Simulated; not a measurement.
# 1T-SrBr2 monolayer in a perpendicular field, part 2 of 2

Aim: how the 1T-SrBr2 monolayer screens a field along its normal, and what the field does to its bands. A positive field points along +c.

Plane-wave DFT, PBE-D3(BJ), built-in PAW.

So far. Step 2 (Relaxation): The lattice constant a goes from 4.258 to 4.531 Å.

### 3. Single point, field 0

A sawtooth potential applies the field, turning back in the middle of the vacuum. With the dipole correction the typed value is the field outside the slab. The induced dipole is small, so the SCF threshold is tight.

The cell differs from the one that the last finished run ended in (c 38.386 → 21.174 Å).

input.yaml reads:

```yaml
crystal:
  lattice:
    - [4.5313796901, 0.0, 0.0]
    - [-2.2656898451, 3.9242899258, 0.0]
    - [0.0, 0.0, 21.1743327711]
  atoms:
    - { symbol: Br, position: [0.6666666667, 0.3333333333, 0.4250429091] }
    - { symbol: Sr, position: [0.0, 0.0, 0.5] }
    - { symbol: Br, position: [0.3333333333, 0.6666666667, 0.5749570909] }
kpoints:
  mp_grid: { grid: [12, 12, 1] }
  band_path:
    path: [[0, 0, 0], [0.5, 0, 0], [0.33333333, 0.33333333, 0], [0, 0, 0]]
    npoints: 16
hamiltonian:
  xc: pbe
  dispersion: d3bj
scf:
  occupations: { method: fermi_dirac, width: 0.02585 }
  convergence: { dr2_threshold: 1.0e-10 }
efield:
  axis: 3
  dipole_correction: true
  ramp_position: 0.97
  ramp_width: 0.06
  amplitude: 0
output:
  dos: { projected: true, e_range: [-6, 5] }
  write_potential: true
  write_density: true
  volumetric_format: npy
  elf: true
```

The run is started by

```bash
> dft run input.yaml --threads 2 --pin off --max-ram 3072MiB --backend cpu --events-out ev --progress --plain --runs-dir out
```

Numbers of over 12 decimals in the logs are rounded to 6 here.

What it wrote:

```text
[...]
Crystal: 3 atoms, lattice volume = 376.531 Å³
Basis set: ecut = 420 eV, 7349 PW (Γ)
Bands: 16, of which v1, the nominal top of the filled ones, is band 12 counted from 1 (11 counted from 0)
Symmetry: 6 space group operations
k-points: 19 of 144 (time reversal used)
[...]
SCF iter   1: F=—  HF=-9117.419702 eV  |F-HF|=—  |Δ(HF+E_count)|=         —  Δρ=3.43e-4  dr2=1.20e-3  ethr=1.77e-3  p=0.000 e·Å  D=1.10e-14 V/Å  ΔV_dip=-0.00 eV  dr2_dipole=5.00e-10  V_vac-E_F(+/−)=4.89/4.89 eV  ⟨swp⟩=14.4  Hψ=3111  notcnv=0
efield: sawtooth ramp at fractional position 0.9700 (set: `efield.ramp_position`, or a place that a band, a saddle search or an elastic batch's reference lends), width 0.0600; the density the first Hamiltonian is built on has a dipole p = 0.000 e·Å; the dipole correction subtracts the counter field D = 1.10e-14 V/Å, which shifts the + side's vacuum level by -0.00 eV against the − side's; the planar-averaged density in the ramp window peaks in size at 5.1e-6 e/Å³
[...]
SCF iter   2: F=—  HF=-9117.422767 eV  |F-HF|=—  |Δ(HF+E_count)|=   3.07e-3  Δρ=2.86e-4  dr2=1.02e-3  ethr=4.99e-6  p=0.000 e·Å  D=8.19e-6 V/Å  ΔV_dip=-0.00 eV  dr2_dipole=6.05e-10  V_vac-E_F(+/−)=4.94/4.94 eV  ⟨swp⟩=3.0  Hψ=867  notcnv=0
[...]
SCF iter  10: F=-9117.422920 eV  HF=-9117.422920 eV  |F-HF|=7.28e-12  |Δ(HF+E_count)|=  2.73e-11  Δρ=1.94e-8  dr2=2.59e-12  ethr=1.00e-12  p=0.000 e·Å  D=5.92e-8 V/Å  ΔV_dip=-0.00 eV  dr2_dipole=9.88e-14  V_vac-E_F(+/−)=4.94/4.94 eV  ⟨swp⟩=4.2  Hψ=819  notcnv=0
the search or the solves at the SCF's close seem to have found levels that the self-consistency loop had missed (the run counts 1). By its estimate they hold under 1e-12 electrons; where the run keeps them, the occupations were computed again with them
SCF 1 converged in 10 iterations: F = -9117.422920 eV  dr2 = 2.59e-12
[...]
NSCF: frozen V_eff on 49 k-points
efield: sawtooth ramp at fractional position 0.9700 (kept from the solve that this one continues, or follows in the run), width 0.0600; the density the first Hamiltonian is built on has a dipole p = 0.000 e·Å; the dipole correction subtracts the counter field D = 5.92e-8 V/Å, which shifts the + side's vacuum level by -0.00 eV against the − side's; the planar-averaged density in the ramp window peaks in size at 1.3e-8 e/Å³
[...]
SCF converged after 10 iterations
Free energy (F): -9117.422920 eV
[...]
Internal energy: -9117.422920 eV  (E = F + TS)
E sigma→0 (E₀):  -9117.422920 eV
Fermi energy:    -2.224184 eV
Dipole field:    D = -0.000000 V/Å  (p = -0.000001 e·Å, saw-weighted, corrected)
Work function:   Φ+ = 4.9450 eV   Φ− = 4.9450 eV
Levels:          The Fermi level and band energies are counted from a zero that moves with the ramp; work functions are not
[...]
--- Band table (eV; the first three rows and the last of 19) ---
  k-point 0: bands = [... 8 lower, -5.6305, -4.9364, -4.9109, -4.9109, 0.2999, 1.3677, 1.3677, 1.6908]
  k-point 1: bands = [... 8 lower, -5.6207, -5.0059, -4.9371, -4.8977, 0.4653, 1.2600, 1.4499, 1.7055]
  k-point 2: bands = [... 8 lower, -5.5938, -5.2236, -5.0070, -4.8426, 0.8028, 1.1912, 1.6808, 1.7347]
  k-point 18: bands = [... 8 lower, -5.8710, -5.3031, -5.2498, -5.2498, 1.5987, 1.7499, 1.7499, 3.2614]
```

It took 7.1 s on 2 threads of Intel Xeon Platinum 8559C (Emerald Rapids), shared host; peak memory 0.59 GiB; 14 s of CPU time.

This step gave:

| Property | Result |
| --- | --- |
| dipole along the normal | -5.18e-7 e·Å |
| gap along the path | 5.131 eV |
| smallest direct gap along the path | 5.211 eV |
| ionisation energy, upper face | 7.552 eV |
| electron affinity, upper face | 2.421 eV |
| gap, the smaller of path and mesh | 5.131 eV |

Running mean over a fixed 2.8 Å (it still follows the layers) of the planar mean; the ramp of the sawtooth is left out. Electron's electrostatic potential energy less the Fermi level against z:

| z (Å) | electron's electrostatic potential energy less the Fermi level (eV) |
| --- | --- |
| 3.0 | 4.94 |
| 3.5 | 4.94 |
| 4.0 | 4.94 |
| 4.5 | 4.94 |
| 5.0 | 4.94 |
| 5.5 | 4.94 |
| 6.0 | 4.92 |
| 6.5 | 4.83 |
| 7.0 | 4.36 |
| 7.5 | 2.89 |
| 8.0 | 0.950 |
| 8.5 | -0.586 |
| 9.0 | -2.68 |
| 9.5 | -5.37 |
| 10.0 | -6.39 |
| 10.5 | -6.22 |
| 11.0 | -6.33 |
| 11.5 | -6.00 |
| 12.0 | -3.67 |
| 12.5 | -1.16 |
| 13.0 | 0.363 |
| 13.5 | 2.20 |
| 14.0 | 3.97 |
| 14.5 | 4.74 |
| 15.0 | 4.90 |
| 15.5 | 4.94 |
| 16.0 | 4.94 |
| 16.5 | 4.94 |
| 17.0 | 4.94 |
| 17.5 | 4.94 |
| 18.0 | 4.94 |

The density of states has structure finer than the step of the table below, so its rows give means over 0.5 eV, whole bins alone (the curve runs from -6 to 3.59 eV). Peaks (eV: height): -3.93: 11.7, -3.63: 69.3, -3.35: 14.6, -3.19: 22.7.

The density of states by energy, zero at the Fermi level of the run, which the smearing sets inside the gap; means over each step:

| energy (eV) | density of states (states/eV a cell) |
| --- | --- |
| -4.5 | 0 |
| -4.0 | 4.00 |
| -3.5 | 8.75 |
| -3.0 | 9.94 |
| -2.5 | 2.05 |
| -2.0 | 0 |
| -1.5 | 0 |
| -1.0 | 0 |
| -0.5 | 0 |
| 0.0 | 0 |
| 0.5 | 0 |
| 1.0 | 0 |
| 1.5 | 0 |
| 2.0 | 0 |
| 2.5 | 0.150 |
| 3.0 | 2.93 |

Projected DOS per atom over height of the atomic layer and energy from the Fermi level. Layers: Br Sr Br from below.

Values in states/eV, 22 rows by 3 columns, each cell a mean:
```
0.04 0.19 0.04
0.06 0.36 0.06
0.02 0.09 0.02
0.00 0.00 0.00
0.00 0.00 0.00
0.00 0.00 0.00
0.00 0.00 0.00
0.00 0.00 0.00
0.00 0.00 0.00
0.00 0.00 0.00
0.00 0.00 0.00
0.00 0.00 0.00
0.00 0.00 0.00
0.00 0.00 0.00
2.98 0.03 2.98
5.30 0.07 5.30
2.83 0.07 2.83
1.99 0.52 1.99
0.00 0.00 0.00
0.00 0.00 0.00
0.00 0.00 0.00
0.00 0.00 0.00
```
Columns: height of the atomic layer (Å) from 9 to 12.2; rows upwards: energy from the Fermi level (eV) from -5.96 to 3.58.

The electronic bands at the labelled points (eV, zero at the Fermi level of the run, which the smearing sets inside the gap):

| point | band 9 | band 10 | band 11 | band 12 | band 13 | band 14 | band 15 | band 16 |
| --- | --- | --- | --- | --- | --- | --- | --- | --- |
| Γ | -3.41 | -2.71 | -2.69 | -2.69 | 2.52 | 3.59 | 3.59 | 3.92 |
| halfway | -3.33 | -3.18 | -2.88 | -2.62 | 3.01 | 3.80 | 4.17 | 4.24 |
| M | -3.24 | -3.06 | -3.04 | -2.92 | 2.73 | 4.53 | 4.73 | 5.10 |
| halfway | -3.32 | -3.20 | -3.01 | -2.94 | 3.11 | 4.34 | 4.36 | 5.36 |
| K | -3.65 | -3.08 | -3.03 | -3.03 | 3.82 | 3.97 | 3.97 | 5.49 |
| halfway | -3.37 | -3.19 | -2.97 | -2.64 | 3.31 | 3.63 | 4.01 | 4.31 |
| Γ | -3.41 | -2.71 | -2.69 | -2.69 | 2.52 | 3.59 | 3.59 | 3.92 |

The electronic bands as a text plot (rows in eV, shown from -4.2 to 3.9 only):

```
    3.7 |+++++++ +++                   ++++++++++++++++++++++++++
    3.4 | +++++++                    ++        +++++++++++++++++
    3.1 |      +++++++            +++                    +++
    2.7 |  ++++       ++++++++++++                          +++
    2.4 |++                                                    ++
    2.1 |
    1.7 |
    1.4 |
    1.0 |
    0.7 |
    0.4 |
    0.0 |
   -0.3 |
   -0.6 |
   -1.0 |
   -1.3 |
   -1.6 |
   -2.0 |
   -2.3 |
   -2.7 |*****************                     ******************
   -3.0 |    ************************************************
   -3.3 |*****************************       ********************
   -3.7 |    ***********************************************
   -4.0 |*******************************  ***********************
         Γ                   M           K                      Γ
```

Electrostatic potential energy in the ca plane at fractional y = 0.000, with atoms of Sr within 0.2 Å of it. With pseudopotentials it is smooth inside the atoms' cores, unlike the true potential.

Ten even steps from '0' (-31 eV) to '9' (3 eV), each cell a mean:
```
99999999999999999999862000047899999999999999
99999999999999999999874100368999999999999999
99999999999999999999987545688999999999999999
99999999999999999999988877889999999999999999
99999999999999999999999888999999999999999999
99999999999999999999999999999999999999999999
99999999999999999999999999999999999999999999
99999999999999999999998888889999999999999999
99999999999999999999988766788999999999999999
99999999999999999999876312578999999999999999
99999999999999999999863000157899999999999999
99999999999999999999861000047899999999999999
```
Columns run along c (16.0 Å, from fractional 0.08 to 0.84 of the cell; values clipped at the 3rd and 97th percentile), rows up along a (4.5 Å). Atoms in or near the plane, at fractional coordinates: Sr at (0.50, 0.00).

ELF in the ca plane at fractional y = 0.000, with atoms of Sr within 0.2 Å of it. It is the smooth field of the valence electrons, not physical close to the nuclei.

Ten even steps from '0' (0.00) to '9' (0.85), each cell a mean:
```
00000000000000000000049846971000000000000000
00000000000000000000016999830000000000000000
00000000000000000123201466201221000000000000
00000000000000001356641000135664210000000000
00000000000000013578874100368876420000000000
00000000000000013678886201578886421000000000
00000000000000013578886201478886421000000000
00000000000000012467763000157775310000000000
00000000000000001234421232113443100000000000
00000000000000000011004899610110000000000000
00000000000000000000038989950000000000000000
00000000000000000000059714981000000000000000
```
Columns run along c (16.0 Å, from fractional 0.08 to 0.84 of the cell), rows up along a (4.5 Å). Atoms in or near the plane, at fractional coordinates: Sr at (0.50, 0.00).

Valence density in the ca plane at fractional y = 0.000, with atoms of Sr within 0.2 Å of it. It is the smooth field of the valence electrons, not physical close to the nuclei.

Values in e/Å³, 7 rows by 16 columns, each cell a mean:
```
0.0 0.0 0.0 0.0 0.0 0.0 0.0 0.1 1.7 1.6 0.1 0.0 0.0 0.0 0.0 0.0
0.0 0.0 0.0 0.0 0.0 0.0 0.0 0.1 0.3 0.3 0.1 0.0 0.0 0.0 0.0 0.0
0.0 0.0 0.0 0.0 0.0 0.0 0.1 0.1 0.1 0.1 0.1 0.1 0.0 0.0 0.0 0.0
0.0 0.0 0.0 0.0 0.0 0.0 0.1 0.2 0.1 0.1 0.2 0.1 0.0 0.0 0.0 0.0
0.0 0.0 0.0 0.0 0.0 0.0 0.0 0.1 0.1 0.1 0.1 0.0 0.0 0.0 0.0 0.0
0.0 0.0 0.0 0.0 0.0 0.0 0.0 0.1 0.7 0.7 0.1 0.0 0.0 0.0 0.0 0.0
0.0 0.0 0.0 0.0 0.0 0.0 0.0 0.1 1.8 1.8 0.1 0.0 0.0 0.0 0.0 0.0
```
Columns run along c (16.0 Å, from fractional 0.08 to 0.84 of the cell), rows up along a (4.5 Å). Atoms in or near the plane, at fractional coordinates: Sr at (0.50, 0.00).

The gap is 5.13 eV, with the valence edge 7.55 eV and the conduction edge 2.42 eV under the upper vacuum level.

### 4. Atoms held, field 0.1 V/Å

input.yaml, as its differences from that of step 3:

```diff
@@ -25,5 +25,4 @@
   ramp_width: 0.06
-  amplitude: 0
+  amplitude: 0.1
 output:
-  dos: { projected: true, e_range: [-6, 5] }
   write_potential: true
@@ -31,2 +30 @@
   volumetric_format: npy
-  elf: true
```

What it wrote:

```text
[...]
Crystal: 3 atoms, lattice volume = 376.531 Å³
Basis set: ecut = 420 eV, 7349 PW (Γ)
Bands: 16, of which v1, the nominal top of the filled ones, is band 12 counted from 1 (11 counted from 0)
Symmetry: 6 space group operations
k-points: 19 of 144 (time reversal used)
[...]
--- Band table (eV; the first three rows and the last of 19) ---
  k-point 0: bands = [... 8 lower, -5.6331, -4.9354, -4.9091, -4.9091, 0.2944, 1.3672, 1.3672, 1.6719]
  k-point 1: bands = [... 8 lower, -5.6235, -5.0041, -4.9352, -4.8966, 0.4591, 1.2595, 1.4494, 1.6884]
  k-point 2: bands = [... 8 lower, -5.5970, -5.2209, -5.0047, -4.8417, 0.7969, 1.1864, 1.6803, 1.7285]
  k-point 18: bands = [... 8 lower, -5.8421, -5.3012, -5.2827, -5.2153, 1.5974, 1.7452, 1.7533, 3.2532]
[key lines of the parts left out:]
SCF converged after 10 iterations
Free energy (F): -9117.424943 eV
Fermi energy:    -2.226404 eV
Dipole field:    D = 0.019442 V/Å  (p = 0.040456 e·Å, saw-weighted, corrected)
```

It took 7.7 s on 2 threads; peak memory 0.58 GiB.

The dipole is 0.0405 e·Å, and the gap 5.125 eV.

### 5. Single point, field -0.1 V/Å

input.yaml, as its differences from that of step 4:

```diff
@@ -25,3 +25,3 @@
   ramp_width: 0.06
-  amplitude: 0.1
+  amplitude: -0.1
 output:
```

What it wrote:

```text
[...]
Crystal: 3 atoms, lattice volume = 376.531 Å³
Basis set: ecut = 420 eV, 7349 PW (Γ)
Bands: 16, of which v1, the nominal top of the filled ones, is band 12 counted from 1 (11 counted from 0)
Symmetry: 6 space group operations
k-points: 19 of 144 (time reversal used)
[...]
--- Band table (eV; the first three rows and the last of 19) ---
  k-point 0: bands = [... 8 lower, -5.6331, -4.9354, -4.9091, -4.9091, 0.2944, 1.3672, 1.3672, 1.6719]
  k-point 1: bands = [... 8 lower, -5.6235, -5.0041, -4.9352, -4.8966, 0.4591, 1.2595, 1.4494, 1.6884]
  k-point 2: bands = [... 8 lower, -5.5970, -5.2209, -5.0047, -4.8417, 0.7969, 1.1864, 1.6803, 1.7285]
  k-point 18: bands = [... 8 lower, -5.8421, -5.3012, -5.2827, -5.2153, 1.5974, 1.7452, 1.7533, 3.2532]
[key lines of the parts left out:]
SCF converged after 10 iterations
Free energy (F): -9117.424943 eV
Fermi energy:    -2.226404 eV
Dipole field:    D = -0.019442 V/Å  (p = -0.040456 e·Å, saw-weighted, corrected)
```

Elapsed: 7.1 s, on 2 threads; peak memory 0.57 GiB; 14 s of CPU time.

The dipole is -0.0405 e·Å, and the gap 5.125 eV.

### 6. Response, atoms held

This step: plane-wave DFT, PBE-D3(BJ), built-in PAW; response to a field along the normal, atoms held.

The dipoles give the slope, and the difference of two potentials shows where the field is screened.

Numbers from this step:

```
equivalent conductor thickness p/(ε₀AE) : 4.117 Å
distance between the outer atoms        : 3.174 Å
```

Table of dipole of the cell by applied field:

| applied field (V/Å) | dipole of the cell (e·Å) |
| --- | --- |
| -0.1000 | -0.0405 |
| 0.0000 | -5.2e-7 |
| 0.1000 | 0.0405 |

Local field over the applied field, running mean. From the potentials at -0.1 and 0.1 V/Å; running mean over 2.5 Å. Table of local field over applied field by z:

z (Å), local field over applied field and a bar from the least value:
```
     4.12      1.000 ##############################
     4.56      0.999 ##############################
     5.00      0.998 ##############################
     5.44      0.994 ##############################
     5.88      0.984 #############################
     6.32      0.958 ############################
     6.76      0.902 ##########################
     7.21      0.805 ######################
     7.65      0.680 #################
     8.09      0.548 ###########
     8.53      0.424 ######
     8.97      0.331 ##
     9.41      0.283 
     9.85      0.274 
    10.29      0.275 
    10.88      0.275 
    11.32      0.274 
    11.76      0.283 
    12.20      0.331 ##
    12.65      0.424 ######
    13.09      0.548 ###########
    13.53      0.680 #################
    13.97      0.805 ######################
    14.41      0.902 ##########################
    14.85      0.958 ############################
    15.29      0.984 #############################
    15.73      0.994 ##############################
    16.17      0.998 ##############################
    16.62      0.999 ##############################
    17.06      1.000 ##############################
```

Electrons, planar mean, per unit field. Table of induced electron density by z:

z (Å), induced electron density (e/Å³ per V/Å) and a bar from the least value:
```
     4.12    0.00000 ###############
     4.56    0.00000 ###############
     5.00    0.00001 ###############
     5.44    0.00002 ###############
     5.88    0.00007 ###############
     6.32    0.00019 ################
     6.76    0.00050 #################
     7.21    0.00119 #####################
     7.65    0.00240 ##########################
     8.09    0.00318 ##############################
     8.53    0.00178 #######################
     8.97    0.00053 #################
     9.41   -0.00008 ###############
     9.85   -0.00094 ###########
    10.29   -0.00064 ############
    10.88    0.00064 ##################
    11.32    0.00094 ###################
    11.76    0.00008 ###############
    12.20   -0.00053 #############
    12.65   -0.00178 #######
    13.09   -0.00318 
    13.53   -0.00240 ####
    13.97   -0.00119 #########
    14.41   -0.00050 #############
    14.85   -0.00019 ##############
    15.29   -0.00007 ###############
    15.73   -0.00002 ###############
    16.17   -0.00001 ###############
    16.62    0.00000 ###############
    17.06    0.00000 ###############
```

The smaller of the gaps on the path and on the k-mesh, counted as 0 under 0.03 eV; in a wide-gap layer a fall can come from a state in the tilted vacuum. The gap stays at 5.13 eV for applied field from -0.1 to 0.1 V/Å.

By hand: between -0.1 and 0.1 V/Å the dipole changes by 0.08091 e·Å, a slope of 0.4046 e·Å²/V. A perfect conductor of thickness t has p = ε₀AEt, so t = 180.95 × 0.4046 / 17.782 = 4.12 Å (e/ε₀ = 180.95 V·Å, A in Å²).

The induced dipole is that of a conductor 4.12 Å thick.

### 7. Outcome

```json
{"gap without field": "5.13 eV", "ionisation energy, upper face": "7.55 eV", "electron affinity, upper face": "2.42 eV", "equivalent conductor thickness, atoms held": "4.12 Å"}
```

What this shows: The induced dipole equals that of a perfect conductor 4.12 Å thick, while the outer atoms lie 3.17 Å apart; an out-of-plane ε follows only once a thickness t is chosen, by 1 − 1/ε = 4.12 Å / t. The gap stays within 0.01 eV of 5.13 eV over the fields run, up to 0.1 V/Å in size. Semilocal functionals give gaps that are too small, and excitons are not included. Spin-orbit coupling is left out.

[Logs are printed without paths, hosts, clocks, repeated set-up lines and the standing remarks that a program may print on its own settings, such as how far it seeks lower states.]

[Hosts, paths, dates, database ids (printed as entryN), source tags and the programs' standing remarks are cut or masked in the printed files.]

[Maps of the electrostatic potential energy from the program leave out the sawtooth potential of an applied field or a dipole correction, so their vacuum need not be flat; planar profiles and work functions include it.]

[The density of states shown here was stored with 400 of the rows of the run's finer table, so its peaks can read low, often by over a quarter, or be missed, and its means over a window can be off by a tenth or more.]
